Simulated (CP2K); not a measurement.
Two runs for the C K edge of beta-propiolactone. Run A: CP2K XAS_TDP, all-electron GAPW, PBEh(45%), aug-cc-pVDZ, TDA, no relativity. Run B has a fault in its input.

First lines with a strength over 0.0015. A:

```csv
atom,energy (eV),states,"strength, one atom"
C2 (bonded to C and 2 O),283.57,1,0.0757
,288.08,1,0.0029
,288.30,1,0.0198
,288.89,1,0.0052
,289.58,1,0.0059
C3 (bonded to 2 C and 2 H),283.96,1,0.0041
,284.52,1,0.0095
,285.08,1,0.0191
,285.42,1,0.0170
,285.50,1,0.0073
"C4 (bonded to C, O and 2 H)",284.69,1,0.0537
,285.72,1,0.0066
,285.87,1,0.0098
,286.50,1,0.0158
,286.76,1,0.0061
```

B:

```csv
atom,energy (eV),states,"strength, one atom"
C2 (bonded to C and 2 O),290.58,1,0.0037
,291.26,1,0.0223
,291.57,1,0.0071
,292.67,1,0.0056
,293.82,1,0.0022
C3 (bonded to 2 C and 2 H),290.02,1,0.0018
,290.41,1,0.0034
,291.33,1,0.0039
,291.60,1,0.0047
,292.43,1,0.0098
"C4 (bonded to C, O and 2 H)",289.24,1,0.0016
,291.61,1,0.0046
,292.19,1,0.0090
,292.38,1,0.0022
,292.49,1,0.0030
```

Q: What went wrong in run B?

Exact exchange is left out of the kernel though the ground state has it (exact exchange in the kernel to 0). Against PBEh(45%) in aug-cc-pVDZ, the leading line moves by +5.89 eV, to 290.41 eV; the strength of C3's goes from 0.0095 to 0.0034, so the two may not be the same state. For C2 and C4 the rule picks another line of the list in the two runs, so no shift is given. The next line of C3 over the strength cut lies 0.92 eV higher, against 0.56. Another fault could leave a like mark.

Run times and hardware (CP2K, PBEh(45%), all-electron, C3H4O2, 9 atoms, basis aug-cc-pVDZ), all on 4 threads of Arm Neoverse V1, shared host:

| run | wall time |
| --- | --- |
| core-level spectrum | 39 s |
| core-level spectrum (altered settings) | 16 s |

[Banner, clock and machine lines of the logs are left out without a mark of their own.]

[Logs are printed without paths, hosts, clocks, repeated set-up lines and the standing remarks that a program may print on its own settings, such as how far it seeks lower states.]

[Hosts, paths, dates, database ids (printed as entryN), source tags and the programs' standing remarks are cut or masked in the printed files.]
